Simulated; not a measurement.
## Quasiparticle gap of InS (GaSe type monolayer)

Aim: the quasiparticle gap of InS (GaSe type monolayer), starting from PBE.

Method: PBE, then G0W0 on it, plane waves, PAW.

**1. The structure**

The cell holds 4 atoms: 2 In and 2 S. Cell: a = 3.875 Å, b = 3.875 Å, c = 33.600 Å, α = 90.0°, β = 90.0°, γ = 120.0°. Vacuum lies along c.

As a file:

```cif
data_structure
_symmetry_space_group_name_H-M 'P 1'
_symmetry_Int_Tables_number 1
_cell_length_a 3.8747
_cell_length_b 3.8747
_cell_length_c 33.6000
_cell_angle_alpha 90.000
_cell_angle_beta 90.000
_cell_angle_gamma 120.000
_cell_volume 436.86
loop_
_atom_site_label
_atom_site_type_symbol
_atom_site_fract_x
_atom_site_fract_y
_atom_site_fract_z
_atom_site_occupancy
In1 In 0.33333 0.66667 0.54165 1
In2 In 0.33333 0.66667 0.45835 1
S3 S 0.66667 0.33333 0.57719 1
S4 S 0.66667 0.33333 0.42281 1
```

The structure was relaxed with PBE-D3(BJ). At the settings of the band run the largest force is still 0.07 eV/Å. The runs that relaxed it are not among those shown. The Coulomb interaction is cut off across the vacuum.

**2. The PBE band structure**

Levels along a band path and on the mesh show where this functional puts the band edges.

This step: DFT, PBE, plane waves, PAW; PAW set soft_1.

Contents of input.yaml:

```yaml
crystal:
  lattice:
    - [3.8746893249, 0.0, 0.0]
    - [-1.9373446625, 3.3555793872, 0.0]
    - [0.0, 0.0, 33.6]
  atoms:
    - { symbol: In, position: [0.3333333333, 0.6666666667, 0.5416468943] }
    - { symbol: In, position: [0.3333333333, 0.6666666667, 0.4583531057] }
    - { symbol: S, position: [0.6666666667, 0.3333333333, 0.5771881512] }
    - { symbol: S, position: [0.6666666667, 0.3333333333, 0.4228118488] }
  periodic: [true, true, false]
kpoints:
  mp_grid: { grid: [6, 6, 1] }
  band_path:
    path:
      - [0, 0, 0]
      - [0.5, 0, 0]
      - [0.3333333333333, 0.3333333333333, 0]
      - [0, 0, 0]
    npoints: 10
hamiltonian:
  xc: pbe
  pseudopotentials: { kind: paw, paw: { folder: soft_1 } }
scf:
  occupations: { method: fermi_dirac, width: 0.02 }
  n_extra_bands: 5
output:
  eigenvalues: true
  forces: true
  stress: true
  write_density: true
  write_potential: true
  elf: true
  volumetric_format: npy
```

Started as:

```sh
$ dft run input.yaml --threads 8 --pin off --max-ram 17510MiB --backend cpu --events-out ev --progress --plain --runs-dir out
```

Numbers of over 12 decimals in the logs are rounded to 6 here.

The log of the run:

```text
scf.n_extra_bands = 5 over 19 filled bands (N_el = 38.0): the run solves 24 bands
Engine: dft, x86_64-unknown-linux-gnu
Pseudopotentials: kind: paw
Pseudopotential: In, paw, valence charge 13, recommended cutoff 420 eV (normal), soft_1/In.paw
Pseudopotential: S, paw, valence charge 6, recommended cutoff 420 eV (normal), soft_1/S.paw
Functional definition: PBE
  parameter kappa = 0.804
  parameter beta = 0.066725
  exchange = pbe_x(kappa = kappa, mu = beta*pi^2/3)
  correlation = pbe_c(beta = beta)
Crystal: 4 atoms, lattice volume = 436.861 Å³
Basis set: ecut = 420 eV, 8657 PW (Γ), exchange–correlation on 54×54×450 points (8 copies of the dense FFT grid, shifted against one another)
Bands: 24, of which v1, the nominal top of the filled ones, is band 19 counted from 1 (18 counted from 0)
Symmetry: 12 space group operations
Space group: P-6m2 (ITA 187), of the structure as read, at distance tolerance 7.6e-5 Å
k-points: 7 of 36 (time reversal used)
Non-local potential: In, projectors of the file, l = 0: 2, l = 1: 2, l = 2: 2, l = 3: 1
Non-local potential: S, projectors of the file, l = 0: 2, l = 1: 2, l = 2: 1
PAW form: soft (Blöchl's): semilocal exchange-correlation on the pseudo side does not see the compensation charge
PAW one-centre angular grid: In, 590 points (default); XC on 64 Gauss nodes
PAW one-centre angular grid: S, 110 points (default); XC on 64 Gauss nodes
Initial density: superposition of atomic densities (neutral atoms: chi_scale 0, normalization atom)
Initial wavefunctions: pseudopotential atomic-orbital guess
Functional: x = pbe(κ = 0.804, μ = 0.219515), c = pbe(β = 0.066725)
SCF iter   1: F=—  HF=-13002.891366 eV  |F-HF|=—  |Δ(HF+E_count)|=         —  Δρ=1.90e-2  dr2=3.37e0  ethr=3.10e-3  ⟨swp⟩=17.7  Hψ=1475  notcnv=0
preconditioner: auto → Resta (q_TF=auto, 1.816 Å⁻¹)  ε∞=1.7  [insulator: Δε(μ)=2.037 eV  Ē_g=13.421 eV  σ=0.020 eV  W_gap=1.00  n_scr=18 (ndim 8)  ℏωp=11.0 eV  f_vac=0.729  D(μ)=0.00/eV (n_scr^D=0)  ε∞_Penn≈1.7  vacuum switching on, ρ_ref=1.3e-2 e/Å³]
SCF iter   2: F=—  HF=-13002.231944 eV  |F-HF|=—  |Δ(HF+E_count)|=   6.59e-1  Δρ=1.01e-2  dr2=1.08e0  ethr=3.10e-3  ⟨swp⟩=5.0  Hψ=503  notcnv=0  defer=7
SCF iter   3: F=—  HF=-13002.077144 eV  |F-HF|=—  |Δ(HF+E_count)|=   1.55e-1  Δρ=5.15e-3  dr2=1.36e-1  ethr=2.84e-3  ⟨swp⟩=4.4  Hψ=382  notcnv=0  defer=7
SCF iter   4: F=—  HF=-13002.065563 eV  |F-HF|=—  |Δ(HF+E_count)|=   1.16e-2  Δρ=1.99e-3  dr2=1.39e-2  ethr=3.57e-4  ⟨swp⟩=3.7  Hψ=379  notcnv=0  defer=7
SCF iter   5: F=—  HF=-13002.066367 eV  |F-HF|=—  |Δ(HF+E_count)|=   8.04e-4  Δρ=2.80e-4  dr2=3.56e-4  ethr=3.65e-5  ⟨swp⟩=2.9  Hψ=298  notcnv=0  defer=7
SCF iter   6: F=—  HF=-13002.066534 eV  |F-HF|=—  |Δ(HF+E_count)|=   1.67e-4  Δρ=5.66e-5  dr2=1.78e-5  ethr=9.38e-7  ⟨swp⟩=3.3  Hψ=414  notcnv=0  defer=7
SCF iter   7: F=—  HF=-13002.066534 eV  |F-HF|=—  |Δ(HF+E_count)|=   7.33e-8  Δρ=1.13e-5  dr2=1.20e-6  ethr=4.69e-8  ⟨swp⟩=3.1  Hψ=359  notcnv=0  defer=6
SCF iter   8: F=-13002.066535 eV  HF=-13002.066535 eV  |F-HF|=1.20e-8  |Δ(HF+E_count)|=   8.56e-7  Δρ=2.90e-6  dr2=4.24e-8  ethr=2.63e-10  ⟨swp⟩=23.0  Hψ=2213  notcnv=0
SCF 1 converged in 8 iterations: F = -13002.066535 eV  dr2 = 4.24e-8
  greatest PAW one-centre occupation: 0.982 electrons in one spin orbital (limit 2), on the In atom at site 1 (counted from 0), in its partial waves of l = 2
NSCF: frozen V_eff on 31 k-points
SCF converged after 8 iterations
Free energy (F): -13002.066535 eV
Harris-Foulkes:  -13002.066535 eV  (|F-HF|=1.20e-8)
Internal energy: -13002.066535 eV  (E = F + TS)
E sigma→0 (E₀):  -13002.066535 eV
Fermi energy:    -5.460655 eV
--- Per-component energies (eV) ---
  E_band       = -596.263138
  E_kinetic    = 646.663196
  E_local      = -64767.058623  (includes V_loc(G=0)·N_el)
  E_nonlocal   = 723.579212
  E_hartree    = 31858.875396
  E_xc         = -462.026374
  E_vxc        = -341.957651  (∫ρ·V_xc dr)
  E_paw        = -9636.849215  (= ΣΔE_a)
  E_vpaw       = -575.259564  (= ΣTr[D̂ρ^β])
  E_aug_tail   = 0.000293  (compensation charges beyond the density's cutoff)
  E_ewald      = 28634.749579
  E_smearing   = -0.000000  (= −TS)
  E_closure    = 0.000000  (closes the sum)
  Σ components = -13002.066535   (vs F -13002.066535, Δ=0.00e0)
--- Forces (eV/Å), atoms counted from 1 ---
  atom   1  In    -0.00000000    -0.00000000     0.06020422
  atom   2  In    -0.00000000    -0.00000000    -0.06020422
  atom   3  S      0.00000000     0.00000000     0.06728910
  atom   4  S      0.00000000     0.00000000    -0.06728910
  max |Σ_I F_I| component: 3.24e-17 eV/Å
--- 2D stress c σ (N/m, compression-positive) ---
        1.123916       0.000000       0.000000
        0.000000       1.123916       0.000000
        0.000000       0.000000       0.000000
  P = ½ c Tr σ = 1.1239 N/m
--- Band table (eV; the first three rows and the last of 7) ---
  k-point 0: bands = [... 15 lower, -7.1194, -7.0579, -7.0579, -6.4926, -4.5501, -3.1141, -0.7843, -0.7843, ... 1 higher]
  k-point 1: bands = [... 15 lower, -7.9813, -7.4052, -7.3134, -6.4074, -3.7010, -2.4524, -1.6392, -0.6910, ... 1 higher]
  k-point 2: bands = [... 15 lower, -8.1856, -7.9009, -7.7603, -6.6648, -3.6524, -3.4159, -1.6145, -1.1933, ... 1 higher]
  k-point 6: bands = [... 15 lower, -9.3508, -8.1884, -7.7792, -7.2946, -3.6757, -2.8666, -2.1400, -1.0937, ... 1 higher]
```

The job ended after 2.2 s (8 threads of INTEL XEON PLATINUM 8581C at 2.10GHz (Emerald Rapids), shared host; peak memory 0.96 GiB).

In the SCF lines HF is the Harris–Foulkes energy and dr2 the Hartree energy of the density residual, in eV; the loop may stop once dr2 is under the threshold and the program's other checks hold. Hψ counts applications of the Hamiltonian.

Numbers from this step:

- filled bands: 19
- gap: 1.854 eV
- valence top at: k = (0.100, 0.100, 0.000)
- conduction bottom at: Γ
- least direct gap: 1.942 eV
- cell height: 33.60 Å
- thickness between outer atoms: 5.187 Å
- ionisation potential (top face): 6.404 eV
- electron affinity (top face): 4.550 eV

Over mesh and path the gap is 1.854 eV, from k = (0.100, 0.100, 0.000) to k = Γ. The least direct gap found is 1.942 eV, at k = Γ. On the 6×6×1 mesh alone the same run gives 1.857 eV, so that mesh misses an edge of PBE: 1.857 − 1.854 = +0.003 eV.

The electronic bands at the labelled points (eV, zero at the top of the highest nominally filled band):

```csv
point,band 16,band 17,band 18,band 19,band 20,band 21,band 22,band 23
Γ,-0.72,-0.65,-0.65,-0.09,1.85,3.29,5.62,5.62
halfway,-1.83,-1.26,-1.14,-0.05,3.01,3.30,5.17,5.20
M,-1.72,-1.61,-1.56,-0.82,2.43,2.76,4.47,4.94
halfway,-2.35,-1.97,-1.45,-0.80,2.77,3.24,4.70,5.06
K,-2.95,-1.78,-1.38,-0.89,2.73,3.54,4.26,5.31
halfway,-1.77,-1.75,-1.56,-0.09,3.29,3.60,4.85,5.57
Γ,-0.72,-0.65,-0.65,-0.09,1.85,3.29,5.62,5.62
```

Electrostatic potential energy in the ca plane at fractional y = 0.333, with atoms of S within 0.2 Å of it. With pseudopotentials it is smooth inside the atoms' cores, unlike the true potential.

Ten even steps from '0' (-41 eV) to '9' (0 eV), each cell a mean:
```
99999999999999999998778888999988887789999999
99999999999999999973116899999999731158999999
99999999999999999840002799999998600017999999
99999999999999999840002799999998500007999999
99999999999999999962015899999998730048999999
99999999999999999987678889999988876689999999
99999999999999999999888888899888888999999999
99999999999999999999987778898877788999999999
99999999999999999999987777898877788999999999
99999999999999999999988788899887888999999999
```
Columns run along c (16.0 Å, from fractional 0.20 to 0.68 of the cell; values clipped at the 3rd and 97th percentile), rows up along a (3.9 Å). Atoms in or near the plane, at fractional coordinates: S at (0.58, 0.67), S at (0.42, 0.67).

ELF in the ca plane at fractional y = 0.333, with atoms of S within 0.2 Å of it. It is the smooth field of the valence electrons, not physical close to the nuclei.

Values, 6 rows by 16 columns, each cell a mean:
```
0.00 0.00 0.00 0.00 0.02 0.25 0.73 0.80 0.53 0.15 0.14 0.42 0.78 0.78 0.35 0.03
0.00 0.00 0.00 0.00 0.04 0.44 0.88 0.34 0.67 0.11 0.06 0.58 0.36 0.85 0.56 0.08
0.00 0.00 0.00 0.00 0.04 0.40 0.87 0.53 0.66 0.11 0.07 0.56 0.54 0.86 0.53 0.07
0.00 0.00 0.00 0.00 0.01 0.16 0.58 0.72 0.41 0.20 0.21 0.33 0.70 0.65 0.24 0.02
0.00 0.00 0.00 0.00 0.00 0.01 0.08 0.19 0.20 0.33 0.37 0.21 0.20 0.10 0.02 0.00
0.00 0.00 0.00 0.00 0.00 0.03 0.18 0.32 0.22 0.31 0.35 0.21 0.31 0.22 0.04 0.00
```
Columns run along c (16.0 Å, from fractional 0.20 to 0.68 of the cell), rows up along a (3.9 Å). Atoms in or near the plane, at fractional coordinates: S at (0.58, 0.67), S at (0.42, 0.67).

**3. G0W0 on the 6×6×1 mesh**

G0W0 replaces the xc potential by a self-energy built once from the orbitals of the start. Levels are corrected in the window of bands that the input names, at points of the mesh.

This step: G0W0 on PBE, plane waves, PAW; PAW set soft_1.

input.yaml, the sections that differ from step 2:

```yaml
kpoints:
  mp_grid: { grid: [6, 6, 1] }
scf:
  occupations: { method: fixed }
  convergence: { dr2_threshold: 1.0e-10 }
gw:
  n_empty_bands: 404
  ecut_chi: 55.0
  qp_bands: [v2, c2]
  qp_kpoints: band_edges
  screening: { model: contour_deformation }
# crystal, hamiltonian: as in step 2
# output: removed
```

The log of the run:

```text
[...]
Crystal: 4 atoms, lattice volume = 436.861 Å³
Basis set: ecut = 420 eV, 8657 PW (Γ)
Bands: 23, of which v1, the nominal top of the filled ones, is band 19 counted from 1 (18 counted from 0)
Symmetry: 12 space group operations
[...]
k-points: 7 of 36 (time reversal used)
[...]
SCF iter   1: F=—  HF=-13002.889013 eV  |F-HF|=—  |Δ(HF+E_count)|=         —  Δρ=1.88e-2  dr2=3.30e0  ethr=3.10e-3  ⟨swp⟩=7.3  Hψ=909  notcnv=0  defer=14
[...]
SCF iter  11: F=-13002.066605 eV  HF=-13002.066605 eV  |F-HF|=5.09e-11  |Δ(HF+E_count)|=  4.55e-11  Δρ=4.05e-8  dr2=1.34e-11  ethr=1.00e-12  ⟨swp⟩=15.0  Hψ=1007  notcnv=0
SCF 1 converged in 11 iterations: F = -13002.066605 eV  dr2 = 1.34e-11
[...]
NSCF: frozen V_eff on 7 k-points
G₀W₀ screening: q 1/7
[... further progress lines ...]
SCF converged after 11 iterations
Free energy (F): -13002.066605 eV
[...]
Internal energy: -13002.066605 eV  (E = F + TS)
E sigma→0 (E₀):  -13002.066605 eV
Fermi energy:    -6.407394 eV
[...]
--- Band table (eV; the first three rows and the last of 7) ---
  k-point 0: bands = [... 15 lower, -7.1193, -7.0579, -7.0579, -6.4925, -4.5500, -3.1141, -0.7844, -0.7844]
  k-point 1: bands = [... 15 lower, -7.9812, -7.4052, -7.3133, -6.4074, -3.7010, -2.4524, -1.6391, -0.6908]
  k-point 2: bands = [... 15 lower, -8.1856, -7.9009, -7.7603, -6.6648, -3.6524, -3.4159, -1.6144, -1.1932]
  k-point 6: bands = [... 15 lower, -9.3508, -8.1883, -7.7791, -7.2946, -3.6757, -2.8666, -2.1400, -1.0937]
--- G₀W₀: contour deformation, 6 samples at zero and on the imaginary axis and 2 off it, 36 q-points, 404 empty bands' worth ---
  eigenvalues of the whole cell's RPA ε∞ on this k-mesh (on a slab, of 1 + 4πα/V) = 1.1962, 2.3976, 2.3976; static W/v taken at q = 0 is 0.585674
  bands read: the sum over 423 bands ends inside a degenerate multiplet in 1 slot, whose members it reads at an even weight; the widest, k=0: bands 423 to 424 (counted from 1) at 1/2 each
  gw.qp_kpoints: band_edges: 7 of 7 stored k-points solved, in 1 pass; an edge of the gap read off the rows below is read off those points alone
    ik  band        ε_KS         Σx   Σc(E_QP)       V_xc       Z   E_QP_lin       E_QP  E_QP is
     0    18     -7.0579   -18.7064     2.1400   -16.0689  0.7386    -7.5610    -7.5553  root
     0    19     -6.4925   -15.9735     1.6108   -13.7637  0.7457    -7.0996    -7.0915  root
     0    20     -4.5500    -9.8813    -2.9033   -13.5242  0.7794    -3.8016    -3.8104  root
     0    21     -3.1141    -7.9305    -3.4870   -12.1540  0.7847    -2.3679    -2.3776  root
     1    18     -7.3133   -18.5136     2.2091   -15.7751  0.7361    -7.8495    -7.8427  root
     1    19     -6.4074   -16.1733     1.5938   -13.9896  0.7478    -7.0049    -6.9973  root
     1    20     -3.7010   -10.5234    -3.1073   -14.4953  0.7687    -2.8217    -2.8364  root
     1    21     -2.4524    -7.4734    -3.6264   -11.8409  0.7764    -1.6984    -1.7113  root
     2    18     -7.7603   -18.2354     2.3475   -15.3099  0.7308    -8.3473    -8.3382  root
     2    19     -6.6648   -16.1299     1.5638   -13.9560  0.7495    -7.2831    -7.2748  root
     2    20     -3.6524    -7.2503    -3.1800   -11.0013  0.7844    -3.0751    -3.0814  root
     2    21     -3.4159   -10.1679    -3.3467   -14.4419  0.7703    -2.4703    -2.4886  root
     3    18     -7.9604   -18.1206     2.4105   -15.1135  0.7283    -8.5669    -8.5568  root
     3    19     -7.2194   -15.3165     1.5350   -13.0989  0.7508    -7.9133    -7.9019  root
     3    20     -3.9708    -8.0227    -2.9452   -11.5128  0.7805    -3.4205    -3.4258  root
     3    21     -3.6490    -9.7726    -3.2968   -13.9676  0.7767    -2.7349    -2.7509  root
     4    18     -7.9594   -17.9433     2.3613   -14.9818  0.7275    -8.5699    -8.5595  root
     4    19     -6.4903   -16.3143     1.5773   -14.1471  0.7491    -7.0878    -7.0802  root
     4    20     -3.1179   -10.8445    -3.3960   -15.2211  0.7610    -2.1144    -2.1373  root
     4    21     -2.8004    -7.6675    -3.3663   -11.6866  0.7740    -2.1376    -2.1476  root
     5    18     -7.9070   -17.5468     2.6630   -14.2541  0.7071    -8.5507    -8.5366  root
     5    19     -7.0079   -15.7297     1.5360   -13.5429  0.7516    -7.6685    -7.6587  root
     5    20     -3.5176    -7.9373    -3.0347   -11.5317  0.7766    -2.9518    -2.9580  root
     5    21     -3.1222   -10.3572    -3.4215   -14.7577  0.7678    -2.1217    -2.1433  root
     6    18     -7.7791   -17.6217     2.6559   -14.3444  0.7091    -8.4152    -8.4006  root
     6    19     -7.2946   -15.1387     1.3714   -13.0699  0.7598    -8.0027    -7.9920  root
     6    20     -3.6757    -7.2372    -3.0067   -10.7410  0.7812    -3.1739    -3.1786  root
     6    21     -2.8666   -10.4528    -3.5359   -15.0048  0.7658    -1.8257    -1.8505  root
```

Wall time 68 s (8 threads); peak memory 7.3 GiB; 8.1 min of CPU time.

Numbers from this step:

```
bands summed                                    : 423
plane waves in the screening matrix             : 419
q-points in the mesh                            : 36
G0W0 gap over the corrected points              : 3.187 eV
k of the valence top                            : 0, 0.1667, 0
k of the conduction bottom                      : 0, 0, 0
starting gap on the mesh                        : 1.857 eV
Z at the valence top                            : 0.7478
Z at the conduction bottom                      : 0.7794
least direct G0W0 gap over the corrected points : 3.281 eV
```

Over all 7 irreducible mesh points the G0W0 gap is 3.187 eV, from k = (0.000, 0.167, 0.000) to k = Γ. The PBE gap of this run on the mesh is 1.857 eV. The two states that bound the G0W0 gap lie that far apart at the start, so the correction of the gap is 3.187 − 1.857 = +1.330 eV.

Labels follow the order of the start: v1 is the top filled band, c1 the lowest empty one; levels that stay degenerate share a row, the window can cut a multiplet, doubted levels are not marked in this list, bands outside the window were not corrected, and the list may be a part of the corrected levels. The levels before and after the correction (eV, zero at the valence-band top of each column):

```csv
,conduction bottom,valence top
Kohn-Sham,1.86,0.00
G0W0,3.19,0.00
```

```csv
,level,occupation,energy (eV)
Kohn-Sham,Γ v2,2,-0.650
Kohn-Sham,Γ v1,2,-0.085
Kohn-Sham,Γ c1,0,1.857
Kohn-Sham,Γ c2,0,3.293
Kohn-Sham,(0 0.167 0) v2,2,-0.906
Kohn-Sham,(0 0.167 0) v1,2,0.000
Kohn-Sham,(0 0.167 0) c1,0,2.706
Kohn-Sham,(0 0.167 0) c2,0,3.955
G0W0,Γ v2,2,-0.558
G0W0,Γ v1,2,-0.094
G0W0,Γ c1,0,3.187
G0W0,Γ c2,0,4.620
G0W0,(0 0.167 0) v2,2,-0.845
G0W0,(0 0.167 0) v1,2,0.000
G0W0,(0 0.167 0) c1,0,4.161
G0W0,(0 0.167 0) c2,0,5.286
```

The parts of the quasiparticle energy for the two states that bound the G0W0 gap, in eV on the run's own scale (QP = start + Σx + Σc − Vxc, with Σc at the quasiparticle energy):

```csv
edge,k,band,start,Σx,Σc,Vxc,Z,QP
valence top,"(0.000, 0.167, 0.000)",19,−6.407,−16.173,1.594,−13.990,0.748,−6.997
conduction bottom,Γ,20,−4.550,−9.881,−2.903,−13.524,0.779,−3.810
```

(Part 1 of 2 ends here.)

[Paths, hosts, dates, memory and timing lines, banners, echoed tables and standing remarks are left out of the program output.]

[Logs are printed without paths, hosts, clocks, repeated set-up lines and the standing remarks that a program may print on its own settings, such as how far it seeks lower states.]

[Runs of the session that timed out or met a known fault of the program may be left out.]

[Cells called generated may have been cut or substituted from an entry of the Crystallography Open Database or the Materials Project.]

[Hosts, paths, dates, database ids (printed as entryN), source tags and the programs' standing remarks are cut or masked in the printed files.]
